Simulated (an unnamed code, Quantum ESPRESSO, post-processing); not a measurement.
# 1T-TiTe2, 1 layer in a field-effect set-up, part 4 of 8

Wanted: induced charge and band edges of 1T-TiTe2, 1 layer beside a charged plate.

Quantum ESPRESSO 7.5; plane-wave DFT, LDA, GBRV ultrasoft pseudopotentials; geometry by the unnamed code with PAW datasets.

So far. Step 3 (Ground state: neutral sheet, no gate): The run needed 20 iterations to bring the estimated error under 1e-07 Ry. Step 6 (Bands along a path: neutral sheet, no gate): By band count these two levels touch or overlap: there is no gap, and they are no band edges.

## 7. Ground state: charge -0.0244 e against a gate

gate = .true. adds a charged plate at zgate that balances tot_charge; a barrier (block_1 to block_2, block_height) keeps the electrons off it, and dipfield leaves the far side free of field. Negative tot_charge adds electrons. The total energies that the log prints beside a gate are not used here.

File g1.in:

```
&control
  prefix = 'g1'
  outdir = './out'
  pseudo_dir = './pseudo'
  calculation = 'scf'
  tprnfor = .true.
  tefield = .true.
  dipfield = .true.
  gate = .true.
/
&system
  ibrav = 0
  nat = 3
  ntyp = 2
  ecutwfc = 40
  ecutrho = 200
  occupations = 'smearing'
  smearing = 'fd'
  degauss = 0.004
  edir = 3
  emaxpos = 0.213893
  eopreg = 0.01
  eamp = 0.0
  zgate = 0.225893
  block = .true.
  block_1 = 0.147999
  block_2 = 0.303787
  block_height = 2.0
  tot_charge = -0.0244
  nbnd = 18
/
&electrons
  conv_thr = 1e-07
  mixing_beta = 0.4
  electron_maxstep = 120
  mixing_mode = 'local-TF'
  startingpot = 'file'
/
ATOMIC_SPECIES
  Te  127.6000  te_lda_v1.uspp.F.UPF
  Ti  47.8670  ti_lda_v1.4.uspp.F.UPF
CELL_PARAMETERS angstrom
  3.75510596084128 0.00000000000000 0.00000000000000
  -1.87755298042064 3.25201715599092 0.00000000000000
  0.00000000000000 0.00000000000000 25.67592165310000
ATOMIC_POSITIONS crystal
  Te  0.666666666667 0.333333333333 0.432178117795
  Ti  0.000000000000 -0.000000000000 0.500000000817
  Te  0.333333333333 0.666666666667 0.567821881388
K_POINTS automatic
  12 12 1 0 0 0
```

On the command line:

```
$ cp -r out/g0.save out/g1.save
$ OMP_NUM_THREADS=1 mpirun -n 4 pw.x -nk 4 -in g1.in > g1.out
```

The log of the run:

```text
[banner, memory and clock lines left out]
Program PWSCF v.7.5 starts
[citation notice left out]

[...]
Message from routine setup:
[...]
bravais-lattice index     =            0
     lattice parameter (alat)  =       7.0961  a.u.
     unit-cell volume          =    2115.9123 (a.u.)^3
     number of atoms/cell      =            3
     number of atomic types    =            2
     number of electrons       =        24.02
     number of Kohn-Sham states=           18
     kinetic-energy cutoff     =      40.0000  Ry
     charge density cutoff     =     200.0000  Ry
     scf convergence threshold =      1.0E-07
     mixing beta               =       0.4000
     number of iterations used =            8  local-TF  mixing
     Exchange-correlation=  SLA  PZ   NOGX NOGC
                           (   1   1   0   0   0   0   0)

[...]
PseudoPot. # 1 for Te read from file:
     ./pseudo/te_lda_v1.uspp.F.UPF
     Pseudo is Ultrasoft + core correction, Zval =  6.0
     Generated by new atomic code, or converted to UPF format
     Using radial grid of  891 points,  5 beta functions with:
                l(1) =   0
                l(2) =   0
                l(3) =   1
                l(4) =   1
                l(5) =   2
     Q(r) pseudized with  6 coefficients,  rinner =    1.800   1.800   1.800
                                                       1.800   1.800

     PseudoPot. # 2 for Ti read from file:
     ./pseudo/ti_lda_v1.4.uspp.F.UPF
     Pseudo is Ultrasoft + core correction, Zval = 12.0
     Generated by new atomic code, or converted to UPF format
     Using radial grid of  851 points,  6 beta functions with:
                l(1) =   0
                l(2) =   0
                l(3) =   1
                l(4) =   1
                l(5) =   2
                l(6) =   2
     Q(r) pseudized with  6 coefficients,  rinner =    1.000   1.000   1.000
                                                       1.000   1.000

     atomic species   valence    mass     pseudopotential
     Te                6.00   127.60000     Te( 1.00)
     Ti               12.00    47.86700     Ti( 1.00)

      6 Sym. Ops. (no inversion) found

                                    s                        frac. trans.

      isym =  1     identity

 cryst.   s( 1) = (     1          0          0      )
                  (     0          1          0      )
                  (     0          0          1      )

 cart.    s( 1) = (  1.0000000  0.0000000  0.0000000 )
                  (  0.0000000  1.0000000  0.0000000 )
                  (  0.0000000  0.0000000  1.0000000 )

      isym =  2     120 deg rotation - cryst. axis [0,0,1]

 cryst.   s( 2) = (     0          1          0      )
                  (    -1         -1          0      )
                  (     0          0          1      )

 cart.    s( 2) = ( -0.5000000 -0.8660254  0.0000000 )
                  (  0.8660254 -0.5000000  0.0000000 )
                  (  0.0000000  0.0000000  1.0000000 )

      isym =  3     120 deg rotation - cryst. axis [0,0,-1]

 cryst.   s( 3) = (    -1         -1          0      )
                  (     1          0          0      )
                  (     0          0          1      )

 cart.    s( 3) = ( -0.5000000  0.8660254  0.0000000 )
                  ( -0.8660254 -0.5000000  0.0000000 )
                  (  0.0000000  0.0000000  1.0000000 )

      isym =  4     inv. 180 deg rotation - cart. axis [1,0,0]

 cryst.   s( 4) = (    -1          0          0      )
                  (     1          1          0      )
                  (     0          0          1      )

 cart.    s( 4) = ( -1.0000000  0.0000000  0.0000000 )
                  (  0.0000000  1.0000000  0.0000000 )
                  (  0.0000000  0.0000000  1.0000000 )

      isym =  5     inv. 180 deg rotation - cryst. axis [0,1,0]

 cryst.   s( 5) = (     1          1          0      )
                  (     0         -1          0      )
                  (     0          0          1      )

 cart.    s( 5) = (  0.5000000  0.8660254  0.0000000 )
                  (  0.8660254 -0.5000000  0.0000000 )
                  (  0.0000000  0.0000000  1.0000000 )

      isym =  6     inv. 180 deg rotation - cryst. axis [1,1,0]

 cryst.   s( 6) = (     0         -1          0      )
                  (    -1          0          0      )
                  (     0          0          1      )

 cart.    s( 6) = (  0.5000000 -0.8660254  0.0000000 )
                  ( -0.8660254 -0.5000000  0.0000000 )
                  (  0.0000000  0.0000000  1.0000000 )

[...]
number of k points=    19  Fermi-Dirac smearing, width (Ry)=  0.0040
[...]
Dense  grid:   100971 G-vectors     FFT dimensions: (  32,  32, 225)

     Smooth grid:    72429 G-vectors     FFT dimensions: (  30,  30, 200)

     Adding charged plate to compensate the charge of the system - add_gatefield
     see PRB 89, 245406 (2014), works only for 2D systems perpendicular to z
                                i.e. 3rd lattice vector is (0,0,c)

        prefactor of the potential in [Ha a.u.]:    -0.003516
               position of the gate within cell:     0.22589
         ion-gate + gate-gate contribution to the total energy:    -1.608912
                         gate-gate contribution:     0.000694

        Adding potential to prevent charge spilling into region of the gate
[...]
negative rho (up, down):  6.710E-03 0.000E+00

[...]
Dipole               -0.1597 Ry au,         -0.4059 Debye
[...]
total energy              =    -173.82916274 Ry
     estimated scf accuracy    <       0.00011490 Ry

     iteration #  6     ecut=    40.00 Ry     beta= 0.40
[...]
[...]
------------------
[...]
negative rho (up, down):  5.592E-03 0.000E+00

[...]
Dipole               -0.1576 Ry au,         -0.4007 Debye
[...]
total energy              =    -173.82913985 Ry
     estimated scf accuracy    <       0.00005146 Ry

[...]
iteration # 11     ecut=    40.00 Ry     beta= 0.40
[...]
[...]
------------------
[...]
negative rho (up, down):  4.251E-03 0.000E+00

[...]
Dipole               -0.1948 Ry au,         -0.4952 Debye
[...]
total energy              =    -173.82911400 Ry
     estimated scf accuracy    <       0.00000248 Ry

     iteration # 12     ecut=    40.00 Ry     beta= 0.40
[...]
[...]
------------------
[...]
negative rho (up, down):  4.180E-03 0.000E+00

[...]
Dipole               -0.1957 Ry au,         -0.4974 Debye
[...]
total energy              =    -173.82911399 Ry
     estimated scf accuracy    <       0.00000102 Ry

     iteration # 13     ecut=    40.00 Ry     beta= 0.40
[...]
[...]
------------------
[...]
negative rho (up, down):  4.149E-03 0.000E+00

[...]
Dipole               -0.1960 Ry au,         -0.4982 Debye
[...]
total energy              =    -173.82911403 Ry
     estimated scf accuracy    <       0.00000021 Ry

     iteration # 14     ecut=    40.00 Ry     beta= 0.40
[...]
[...]
------------------
[...]
negative rho (up, down):  4.140E-03 0.000E+00

[...]
Dipole               -0.1967 Ry au,         -0.4999 Debye
[...]
End of self-consistent calculation

          k = 0.0000 0.0000 0.0000 (  8995 PWs)   bands (ev):

   -58.6073 -35.1578 -35.1578 -35.1328 -13.7604 -12.9572  -5.9389  -3.1626
    -3.1626  -3.1588  -1.2967  -1.2967  -1.2447  -0.5743  -0.5743   1.6453
     1.6453   2.5643

     occupation numbers
     1.0000   1.0000   1.0000   1.0000   1.0000   1.0000   1.0000   1.0000
     1.0000   1.0000   0.0004   0.0004   0.0002   0.0000   0.0000   0.0000
     0.0000   0.0000

          k = 0.0000 0.0962 0.0000 (  9033 PWs)   bands (ev):

   -58.6071 -35.1608 -35.1585 -35.1321 -13.6847 -12.9075  -5.8512  -3.6279
    -3.1512  -2.8030  -1.7679  -1.5220  -1.2855  -0.5748  -0.4252   1.1883
     1.5423   2.7012

     occupation numbers
     1.0000   1.0000   1.0000   1.0000   1.0000   1.0000   1.0000   1.0000
     1.0000   1.0000   0.6990   0.0247   0.0003   0.0000   0.0000   0.0000
     0.0000   0.0000

[...]
the Fermi energy is    -1.7220 ev

!    total energy              =    -173.82911401 Ry
     estimated scf accuracy    <       0.00000003 Ry
     smearing contrib. (-TS)   =      -0.00089499 Ry
     internal energy E=F+TS    =    -173.82821902 Ry

     The total energy is F=E-TS. E is the sum of the following terms:
     one-electron contribution =    -955.99090978 Ry
     hartree contribution      =     477.78588875 Ry
     xc contribution           =     -46.66826695 Ry
     ewald contribution        =     352.65375119 Ry
     electric field correction =       0.00022972 Ry
     gate field correction     =      -1.60891195 Ry

     convergence has been achieved in  14 iterations

     negative rho (up, down):  4.140E-03 0.000E+00

     Forces acting on atoms (cartesian axes, Ry/au):

     atom    1 type  1   force =     0.00000000    0.00000000    0.02029750
     atom    2 type  2   force =     0.00000000    0.00000000    0.00048155
     atom    3 type  1   force =     0.00000000   -0.00000000   -0.02077904
     The non-local contrib.  to forces
     atom    1 type  1   force =     0.00000000    0.00000000   -0.01409972
     atom    2 type  2   force =     0.00000000   -0.00000000   -0.00142768
     atom    3 type  1   force =     0.00000000    0.00000000    0.01340364
     The ionic contribution  to forces
     atom    1 type  1   force =    -0.00000000    0.00000000  -23.58468526
     atom    2 type  2   force =     0.00000000    0.00000000    0.00000010
     atom    3 type  1   force =     0.00000000   -0.00000000   23.58468515
     The local contribution  to forces
     atom    1 type  1   force =    -0.00000000    0.00000000   23.57997609
     atom    2 type  2   force =    -0.00000000   -0.00000000   -0.06328596
     atom    3 type  1   force =     0.00000000   -0.00000000  -23.64483935
     The core correction contribution to forces
     atom    1 type  1   force =     0.00000000   -0.00000000    0.00060835
     atom    2 type  2   force =    -0.00000000    0.00000000   -0.00000819
     atom    3 type  1   force =    -0.00000000    0.00000000   -0.00068066
     The Hubbard contrib.    to forces
     atom    1 type  1   force =     0.00000000    0.00000000    0.00000000
     atom    2 type  2   force =     0.00000000    0.00000000    0.00000000
     atom    3 type  1   force =     0.00000000    0.00000000    0.00000000
     The SCF correction term to forces
     atom    1 type  1   force =    -0.00000000   -0.00000000    0.00000554
     atom    2 type  2   force =    -0.00000001    0.00000002   -0.00064272
     atom    3 type  1   force =     0.00000000   -0.00000000   -0.00039553

     Gate contribution to forces:
     atom    1 type  1   force =     0.00000000   -0.00000000    0.02478187
     atom    2 type  2   force =     0.00000000   -0.00000000    0.03811895
     atom    3 type  1   force =     0.00000000   -0.00000000    0.01333708

     Total force =     0.029051     Total SCF correction =     0.000755

[...]
```

Numbers from this step:

| Quantity | Value |
| --- | --- |
| Fermi energy | -1.722 eV |

By routine:

```csv
routine,calls
PWSCF,1
electrons,1
c_bands,14
cegterg,70
h_psi,393
fftw,8198
vloc_psi,393
mix_rho,14
sum_band,14
newd,15
addusdens,14
ffts,1628
init_run,1
sum_band:loo,14
```

The run needed 14 iterations to bring the estimated error under 1e-07 Ry.

## 8. Density by pp.x

File g1.rho.in:

```
&inputpp
  prefix = 'g1'
  outdir = './out'
  filplot = 'g1.rho.dat'
  plot_num = 0
/
```

On the command line:

```
$ OMP_NUM_THREADS=1 mpirun -n 4 pp.x -in g1.rho.in > g1.rho.out
```

Numbers from this step:

- electrons by integration: 24.02 e

The density integrates to 24.024 electrons, as the 24.02 of the input ask.

## 9. Potential by pp.x

The potential should show the barrier, the kink at the plate, the step of the dipole correction and a flat far side.

File g1.pot.in:

```
&inputpp
  prefix = 'g1'
  outdir = './out'
  filplot = 'g1.pot.dat'
  plot_num = 11
/
```

On the command line:

```
$ OMP_NUM_THREADS=1 mpirun -n 4 pp.x -in g1.pot.in > g1.pot.out
```

The log of the run:

```text
[banner, memory and clock lines left out]
Program POST-PROC v.7.5 starts
[citation notice left out]

[...]
./out/g1.save/

[...]
negative rho (up, down):  4.140E-03 0.000E+00

     Adding external electric field

     Computed dipole along edir(3) :
        Dipole               -0.1967 Ry au,         -0.4999 Debye
        Dipole field         -0.0012 Ry au,

        Potential amp.        0.1122 Ry
        Total length         48.0353 bohr

     Calling punch_plot, plot_num =  11

     Adding external electric field

     Computed dipole along edir(3) :
        Dipole               -0.1967 Ry au,         -0.4999 Debye
        Dipole field         -0.0012 Ry au,

        Potential amp.        0.1122 Ry
        Total length         48.0353 bohr

     Writing data to file  g1.pot.dat
     Message from routine chdens:
     namelist plot not found or invalid, exiting
```

Electrostatic potential energy of an electron, with the sawtooth; zero at the Fermi level. The potential energy, planar mean by z:

z (Å), potential energy, planar mean (eV) and a bar from the least value:
```
        0        5.1 ###########
        1        5.1 ###########
        2        5.1 ###########
        3        5.1 ###########
        4       26.0 ##########################
        5       32.3 ##############################
        6       30.9 #############################
        7       31.2 #############################
        8        4.4 ##########
        9        4.6 ###########
       10        2.4 #########
       11       19.4 #####################
       12       -2.1 ######
       13      -10.4 
       14        6.1 ############
       15       12.5 ################
       16        4.0 ##########
       17        5.1 ###########
       18        5.1 ###########
       19        5.1 ###########
       20        5.1 ###########
       21        5.1 ###########
       22        5.1 ###########
       23        5.1 ###########
       24        5.1 ###########
       25        5.1 ###########
```

## 10. Induced charge

The planar mean by z:

```csv
z (Å),planar mean (e/Å³)
5,-1.2e-7
6,-1.6e-6
7,-2.2e-5
8,-6.0e-5
9,4.4e-4
10,0.00140
11,3.0e-4
12,6.9e-5
13,-1.4e-4
14,6.7e-5
15,2.6e-5
16,-1.6e-5
17,-3.7e-6
18,-5.7e-7
19,-6.3e-8
```

Table of running integral, electrons below z by z:

```csv
z (Å),"running integral, electrons below z (e/Å²)"
5,-4.9e-8
6,-6.8e-7
7,-9.8e-6
8,-7.1e-5
9,8.0e-5
10,0.00114
11,0.00185
12,0.00206
13,0.00190
14,0.00197
15,0.00202
16,0.00201
17,0.00200
18,0.00200
19,0.00200
20,0.00200
21,0.00200
22,0.00200
23,0.00200
24,0.00200
25,0.00200
```

## 11. SCF with pw.x: charge -0.0731 e against a gate

g2.in is the input of step 7 with these lines changed:

```diff
@@ -1,3 +1,3 @@
 &control
-  prefix = 'g1'
+  prefix = 'g2'
   outdir = './out'
@@ -28,3 +28,3 @@
   block_height = 2.0
-  tot_charge = -0.0244
+  tot_charge = -0.0731
   nbnd = 18
```

On the command line:

```
$ cp -r out/g1.save out/g2.save
$ OMP_NUM_THREADS=1 mpirun -n 4 pw.x -nk 4 -in g2.in > g2.out
```

The log of the run:

```text
[banner, memory and clock lines left out]
Program PWSCF v.7.5 starts
[...]
Message from routine setup:
[...]
number of electrons       =        24.07
     number of Kohn-Sham states=           18
     kinetic-energy cutoff     =      40.0000  Ry
     charge density cutoff     =     200.0000  Ry
[...]
number of k points=    19  Fermi-Dirac smearing, width (Ry)=  0.0040
[...]
Dense  grid:   100971 G-vectors     FFT dimensions: (  32,  32, 225)
[...]
The initial density is read from file :
[...]
negative rho (up, down):  4.148E-03 0.000E+00
[...]
Starting wfcs are   18 randomized atomic wfcs
[...]
negative rho (up, down):  6.618E-03 0.000E+00
[...]
estimated scf accuracy    <       0.27487134 Ry
[...]
negative rho (up, down):  1.332E-02 0.000E+00
[...]
estimated scf accuracy    <       0.13101609 Ry
[...]
negative rho (up, down):  1.558E-02 0.000E+00
[...]
estimated scf accuracy    <       0.01066457 Ry
[...]
negative rho (up, down):  1.511E-02 0.000E+00
[...]
estimated scf accuracy    <       0.00146059 Ry
[...]
negative rho (up, down):  1.308E-02 0.000E+00
[...]
estimated scf accuracy    <       0.00089941 Ry
[...]
negative rho (up, down):  9.282E-03 0.000E+00
[...]
estimated scf accuracy    <       0.00032367 Ry
[...]
negative rho (up, down):  8.505E-03 0.000E+00
[...]
estimated scf accuracy    <       0.00048091 Ry
[...]
negative rho (up, down):  6.438E-03 0.000E+00
[...]
estimated scf accuracy    <       0.00047258 Ry
[...]
negative rho (up, down):  6.074E-03 0.000E+00
[...]
estimated scf accuracy    <       0.00019510 Ry
[...]
negative rho (up, down):  5.059E-03 0.000E+00
[...]
estimated scf accuracy    <       0.00017115 Ry
[...]
negative rho (up, down):  4.591E-03 0.000E+00
[...]
estimated scf accuracy    <       0.00001433 Ry
[...]
negative rho (up, down):  4.165E-03 0.000E+00
[...]
estimated scf accuracy    <       0.00000558 Ry
[...]
negative rho (up, down):  4.111E-03 0.000E+00
[...]
estimated scf accuracy    <       0.00000070 Ry
[...]
negative rho (up, down):  4.102E-03 0.000E+00
[...]
Total length         48.0353 bohr
[...]
estimated scf accuracy    <       0.00000069 Ry
[...]
negative rho (up, down):  4.087E-03 0.000E+00
[...]
Computed dipole along edir(3) :
[...]
Dipole               -0.5612 Ry au,         -1.4265 Debye
        Dipole field         -0.0033 Ry au,
        Potential amp.        0.3202 Ry
        Total length         48.0353 bohr
[...]
the Fermi energy is    -1.4264 ev
!    total energy              =    -176.55481768 Ry
     estimated scf accuracy    <       0.00000003 Ry
     smearing contrib. (-TS)   =      -0.00084047 Ry
     internal energy E=F+TS    =    -176.55397721 Ry
[...]
one-electron contribution =    -956.56274035 Ry
     hartree contribution      =     478.85985870 Ry
     xc contribution           =     -46.69487134 Ry
     ewald contribution        =     352.65375119 Ry
     electric field correction =       0.00187076 Ry
     gate field correction     =      -4.81184617 Ry
     convergence has been achieved in  15 iterations
     negative rho (up, down):  4.087E-03 0.000E+00
[...]
Total force =     0.029362     Total SCF correction =     0.000464
[...]
```

Numbers from this step:

```
Fermi energy : -1.426 eV
```

(Part 4 of 8 ends here.)

[Logs are printed without paths, hosts, clocks, repeated set-up lines and the standing remarks that a program may print on its own settings, such as how far it seeks lower states.]

[Hosts, paths, dates, database ids (printed as entryN), source tags and the programs' standing remarks are cut or masked in the printed files.]

[Maps of the electrostatic potential energy from the unnamed code leave out the sawtooth potential of an applied field or a dipole correction, so their vacuum need not be flat; planar profiles and work functions include it.]
